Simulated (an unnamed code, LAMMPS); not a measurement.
# Amorphous carbon (123 atoms): cheaper and dearer calculations compared, part 2 of 2

One fixed geometry of amorphous carbon (123 atoms) is solved on a ladder of settings. A setting counts as converged where the r.m.s. difference of forces stays under 1 % of the r.m.s. force.

unnamed code; Kohn-Sham DFT, PBE, PAW (set soft_2), plane waves.

The cell: 123 C. The quench rate of 500 K/ps is many orders above laboratory rates. The network of bonds at the start is that of the classical potential that made the cell. Only the Γ point is sampled in the main run, in a cell whose shortest periodic width is 11 Å.

So far. Step 10 (K-mesh 2×2×2): Forces differ from the reference by 101 meV/Å r.m.s., 7.4 % of their size, far over a tolerance of 1 %; the energy by +0.98 meV/atom and the pressure by +0.024 GPa. It took 4.3 min and 12 cycles; the reference's time can't be set against it, since the two runs asked for unlike analyses. This is the tighter run, so the reference isn't converged in this setting (nor is this run shown to be).

In doubt: the hybrid run may have settled on a false gap or state (step 8), so the values of those runs are not to be relied on; a hybrid run on one k-point (step 8), which bears on gaps, levels and energies.

## 13. What the reference run shows

With the settings judged, the reference run is read for its physics.

Neighbours are counted within 1.93 Å (C-C).

Length of the force by element and coordination:

```
element  coordination  atoms  mean length of the force (eV/Å)  spread  least  most
      C           all    123                             2.13    1.04  0.328  5.79
      C             2     11                             2.23   0.935  0.994  3.94
      C             3    112                             2.12    1.05  0.328  5.79
```

The mean of these charges, 0.037 e, is only the charge that the projection spills.

Löwdin charges by element and coordination (they lack the spilled electrons, 0.037 e an atom on average):

```
element  coordination  atoms  mean charge (e)  spread    least   most
      C           all    123           0.0372  0.0238  -0.0612  0.106
      C             2     11            0.023  0.0357  -0.0612  0.067
      C             3    112           0.0386  0.0218  -0.0037  0.106
```

Density of states as counts of states in windows of 1 eV (from the Fermi level), total and the larger projections:

```
from (eV)  to (eV)  total   C p  C s
      -10       -9   24.9  19.4  5.2
       -9       -8   29.0  24.9  3.7
       -8       -7   42.1  38.5  3.1
       -7       -6   42.4  39.9  2.1
       -6       -5   35.0  33.3  1.4
       -5       -4   24.2  23.1  0.9
       -4       -3   27.4  26.2  1.1
       -3       -2   32.6  31.1  1.3
       -2       -1   27.0  25.6  1.1
       -1        0   31.4  29.5  1.6
        0        1   26.9  25.1  1.4
        1        2   23.9  22.2  1.3
        2        3   24.5  22.4  1.4
        3        4   27.8  24.9  1.8
        4        5   19.7  15.9  1.4
```

The curve was stored every 0.10 eV, coarse against its broadening of 0.08 eV, so these counts are rough.

Between -19 and -10 eV lie 176 more states.

The levels nearest the highest filled one (over half full), pooled over k-points and spins:

```
level less the highest filled one (eV)  occupation
                                -0.302           2
                                -0.289           2
                                -0.252           2
                                -0.146           2
                                -0.102           2
                                     0        1.89
                                0.0565        0.11
                                 0.153           0
                                 0.200           0
                                 0.283           0
                                 0.369           0
                                 0.499           0
```

Valence density in the ab plane at fractional z = 0.358, with atoms of C within 0.2 Å of it. It is the smooth field of the valence electrons, not physical close to the nuclei.

Ten even steps from '_' (0.0 e/Å³) to '@' (1.9 e/Å³), each cell a mean:
```
..--++++==--==++++--..____________________..::--::..__________
::++%%%%%%##%%%%##--..________________________________________
..--**##**++##%%##==..________________________________________
__....::....::==**##++--::::::::::::::..__________....________
______________::**%%%%**++++++++**##**--......::--==--::______
____________..--**@@##======++**%%%%%%**++====++##%%%%==::____
____________..--**++--......::--==++++**%%%%%%****####==::..__
____________..--==--..__________......--##@@##--::::::::..____
____________::----..__________________::++@@**::..____________
________..::--++==::________________..--##@@%%==..____________
______..::--==**++--....__________..--**@@@@##==::..__________
____....::::::==++**++--........::--**%%%%++--::..____________
______..........==##%%++--::--==**%%%%##==::..________________
........______..==%%%%==::::==%%@@@@##==..__________________..
++--::..______::**%%**::....--%%@@##--..__________________::==
@@**--..______::++##**--....==%%@@==..__..::----::....__..==%%
##++::________..::++##**++++##@@@@++--::--++##%%**--....::==##
--..____________..--##@@@@%%%%%%@@@@######%%%%%%++::....::----
________________..--##@@##==----++##@@@@%%++--::....__........
________________::++%%##==..____..==%%@@**::..________________
______________..==##%%**::________::**%%++::....______________
______________::++%%##==..________::==****++====--..__________
______________::==++==::__________..::==++##%%%%**::__________
__........__..--==--::________________..::==##%%**::__________
```
Columns run along a (11.1 Å), rows up along b (11.1 Å). Atoms in or near the plane, at fractional coordinates: C at (0.69, 0.58), C at (0.56, 0.77), C at (0.74, 0.04), C at (0.00, 0.33), C at (0.68, 0.71), C at (0.61, 0.22), C at (0.50, 0.29), C at (0.52, 0.41), C at (0.10, 0.92), C at (0.23, 0.92), C at (0.37, 0.25).

ELF in the ab plane at fractional z = 0.358, with atoms of C within 0.2 Å of it. It is the smooth field of the valence electrons, not physical close to the nuclei.

Ten even steps from '_' (0.01) to '@' (0.90), each cell a mean:
```
..++**++**##**##%%##==..______________..--**####++::__________
--++--..##@@**::++**--____________________::----::__________..
--##**++%%@@##==##%%++::::----::::--::..____________________..
..==******====##@@%%######******######++..__..::====--..______
____..::..__..++**--==@@@@##**%%##++**##++--++####****--..____
__________..==##@@##**####**##@@**..++@@%%**%%@@**--####==::..
__________==##%%@@@@**----**%%@@%%##%%@@**::**@@##**@@@@##==::
__________==######**==....--++##**====****++**++--==****++--..
________..--##%%##++::______......__..==%%@@%%++..__..::::..__
__::====++**######++::____________..--****--==**==..__________
..==**##%%@@####%%%%++==--::..__..==##@@%%--==%%%%++::..______
__::++##%%##**##@@%%**##**==----==++++##@@##++####++--..______
____::==++--..--**++==**++==******%%%%****==::..::::..________
--....::::..__==%%@@%%**::--**==::##@@%%++::____________..--==
**++==--::__::**%%%%##==....++**++****==::..........____::**##
::++##++..__==####**##++::::**@@@@##::__::++**####++--..::**==
--**##==..__::++##%%@@##**##**::==**==--****++%%@@**--::==**++
##**++::______..--****::==@@%%--**@@##**@@%%++##%%++--==++##%%
--::..________..--**%%**++##**++##%%--..##%%**++==::::++####++
..__________::++**##@@@@##==....--++**##**--......__..--++++--
__________..++%%%%**==**##--____::**@@@@##==::----..____......
__________..++%%@@@@%%####--____--####**##%%######**::________
__..::::__..--**##%%%%%%**::__..==######@@@@++::****::________
__--****==::--**##**++++--____..::====++##%%++--++==..________
```
Columns run along a (11.1 Å), rows up along b (11.1 Å). Atoms in or near the plane, at fractional coordinates: C at (0.69, 0.58), C at (0.56, 0.77), C at (0.74, 0.04), C at (0.00, 0.33), C at (0.68, 0.71), C at (0.61, 0.22), C at (0.50, 0.29), C at (0.52, 0.41), C at (0.10, 0.92), C at (0.23, 0.92), C at (0.37, 0.25).

Löwdin charges run from -0.06 to +0.11 e, about a mean that is the spilled charge alone. Within 0.4 eV of the Fermi level the largest share is C p (94 % of the projected weight).

## 14. Structure statistics

These statistics describe the geometry on which the runs were made.

Density 1.80 g/cm³, 11.07 Å³ an atom.

Pair distribution function in bins of 0.1 Å:

```
r (Å)  total
 1.25   0.00
 1.35   0.16
 1.45   8.99
 1.55   2.63
 1.65   0.05
 1.75   0.00
 1.85   0.00
 1.95   0.00
 2.05   0.00
 2.15   0.00
 2.25   0.03
 2.35   0.87
 2.45   2.19
 2.55   2.49
 2.65   1.54
 2.75   0.84
 2.85   0.74
 2.95   0.57
 3.05   0.57
 3.15   0.98
 3.25   1.02
 3.35   0.83
 3.45   0.97
 3.55   0.97
 3.65   1.15
 3.75   1.29
 3.85   1.26
 3.95   0.95
 4.05   0.97
 4.15   0.85
 4.25   0.98
 4.35   0.82
 4.45   0.89
 4.55   1.04
 4.65   1.14
 4.75   1.03
 4.85   1.07
 4.95   1.09
 5.05   1.07
 5.15   1.03
 5.25   0.88
 5.35   0.93
 5.45   0.85
```

Bonds by pair of elements; cutoffs follow the first minimum of g(r), held within bounds set by covalent radii, and pairs that aren't listed don't count as bonded:

```
pair A-B  cutoff (Å)  bonds  mean length (Å)  spread (Å)  shortest (Å)  B about A  A about B
     C-C        1.93    179             1.47       0.042          1.34       2.91       2.91
```

How many atoms have how many bonded neighbours:

```
element  mean   2    3
      C  2.91  11  112
```

Bond angles (no mean is given where the spread exceeds 20°):

```
angle  count  mean (°)  spread (°)
C-C-C    347       120         9.4
```

Bond length by coordination (bonds to H left out):

```
element  coordination  atoms  mean bond length (Å)
      C             2     11                  1.42
      C             3    112                  1.48
```

Rings of the network by King's shortest-path rule, up to 12 atoms, one path for each pair of neighbours; H, halogens, alkali and alkaline-earth atoms are left out, and the last column divides by all other atoms, bonded or not:

```
ring size (atoms)  rings  per network atom
                5      3             0.024
                6     11             0.089
                7      9             0.073
                8      8             0.065
                9     11             0.089
               10      8             0.065
               11     14             0.114
               12      3             0.024
```

By these cutoffs 91 % of C atoms have 3 bonded neighbours. The C-C-C angle averages 120° with a spread of 9°. Read as hybridisation, 0 % of the carbon is sp3 and 91 % sp2. Bonds at C atoms with 2 neighbours average 1.42 Å, against 1.48 Å at those with 3. Rings of 11 atoms are the most common (21 % of those counted); sizes run from 5 to 12, where the search stops.

Local excerpt of 8 atoms (numbers count through the whole input) about C89, which has 2 bonded neighbours where the commonest count for C is 3; x, y, z are measured from there.

```
atom      x      y      z  distance (Å)  bonds  Löwdin charge (e)     Fx     Fy  Fz (eV/Å)
 C89   0.00   0.00   0.00          0.00      2               0.04  -0.08   0.41      -0.90
 C29  -0.70   0.98   0.85          1.48      3               0.04   1.47  -1.44      -3.02
C120   0.64  -0.65  -1.16          1.48      3               0.04  -1.82   2.48       1.31
 C67  -0.79   2.34   0.28          2.49      3               0.07  -1.08   0.08       1.70
 C26   0.05  -0.44  -2.53          2.57      3               0.01   0.63  -0.39      -0.09
C111   1.84  -1.58  -1.04          2.64      3               0.00  -0.08  -1.01      -0.08
 C35  -1.38   0.78   2.17          2.69      3               0.04  -3.30   0.08       0.62
 C82   0.18   2.70  -0.78          2.82      3               0.04   0.51  -0.05      -2.17
```

The column of bonds counts only the pairs C-C within 1.93 Å; other neighbours, such as metal atoms beside each other in a compound, aren't counted, and periodic images can show an atom twice.

## 15. Summary of results

- free energy per atom: -250.0117 eV/atom
- pressure: -13.75 GPa
- r.m.s. force component: 1.37 eV/Å
- wall time of the 9 DFT runs: 27 min

**Reading.** Tightening the reference moves its forces by 0.046 % with a cutoff of 500 eV, 7.4 % with the k-mesh 2×2×2 and 9.0e-4 % with the preset high at the same cutoff, so it isn't converged in k-sampling. The doubt told above concerns functional PBE0 (21 %). Among the changes of functional, dispersion, potentials or spin set against this reference that can be judged, spin polarised moves the forces most, by 99 meV/Å r.m.s. (7.2 %). Left aside here: functional PBE0 (290 meV/Å).

In the run with spin polarised: the cell holds a total moment of 2.04 μB. In the reference run: counting bands leaves a spacing of only 0.057 eV (at Γ alone), which the smearing bridges: 2 levels are partly filled by over 2 %, so a gap, if any, is small at this level. By these cutoffs 91 % of C atoms have 3 bonded neighbours. Read as hybridisation, 0 % of the carbon is sp3 and 91 % sp2.

What to keep in mind: The geometry was minimised with a classical potential after classical dynamics and isn't relaxed at this level: its force components are 1.4 eV/Å r.m.s. The stress is far from hydrostatic: its diagonal is -16.1, -14.3, -10.9 GPa, compression counted positive. The pressure of -14 GPa belongs to a cell and atoms that aren't relaxed at this level.

Wall times in the study that this comes from, which may hold more runs than are used here (C, 123 atoms), on shared hosts:

| program | run | level | k-mesh | cutoff | hardware | runs | wall time |
| --- | --- | --- | --- | --- | --- | --- | --- |
| unnamed code | SCF and DOS | PBE | 1×1×1 | 420 eV | 4 threads of Arm Neoverse V1 | 2 | 31 s each |
| unnamed code | SCF and DOS | PBE+D3(BJ) | 1×1×1 | 420 eV | 4 threads of Arm Neoverse V1 | 1 | 29 s |
| unnamed code | SCF and DOS | PBE, spin-polarised | 1×1×1 | 420 eV | 4 threads of Arm Neoverse V1 | 1 | 2.5 min |
| unnamed code | SCF and DOS | PBE | 1×1×1 | 500 eV | 4 threads of Arm Neoverse V1 | 1 | 36 s |
| unnamed code | SCF and DOS | PBE | 1×1×1 | 1115.7 eV | 4 threads of Arm Neoverse V1 | 1 | 1.8 min |
| unnamed code | SCF and DOS | PBE0 | 1×1×1 | 420 eV | 4 threads of Arm Neoverse V1 | 1 | 16 min |
| unnamed code | SCF and DOS | LDA | 1×1×1 | 420 eV | 4 threads of Arm Neoverse V1 | 1 | 25 s |
| unnamed code | SCF and DOS | PBE | 2×2×2 | 420 eV | 4 threads of Arm Neoverse V1 | 1 | 4.3 min |

[Logs are printed without paths, hosts, clocks, repeated set-up lines and the standing remarks that a program may print on its own settings, such as how far it seeks lower states.]

[Hosts, paths, dates, database ids (printed as entryN), source tags and the programs' standing remarks are cut or masked in the printed files.]
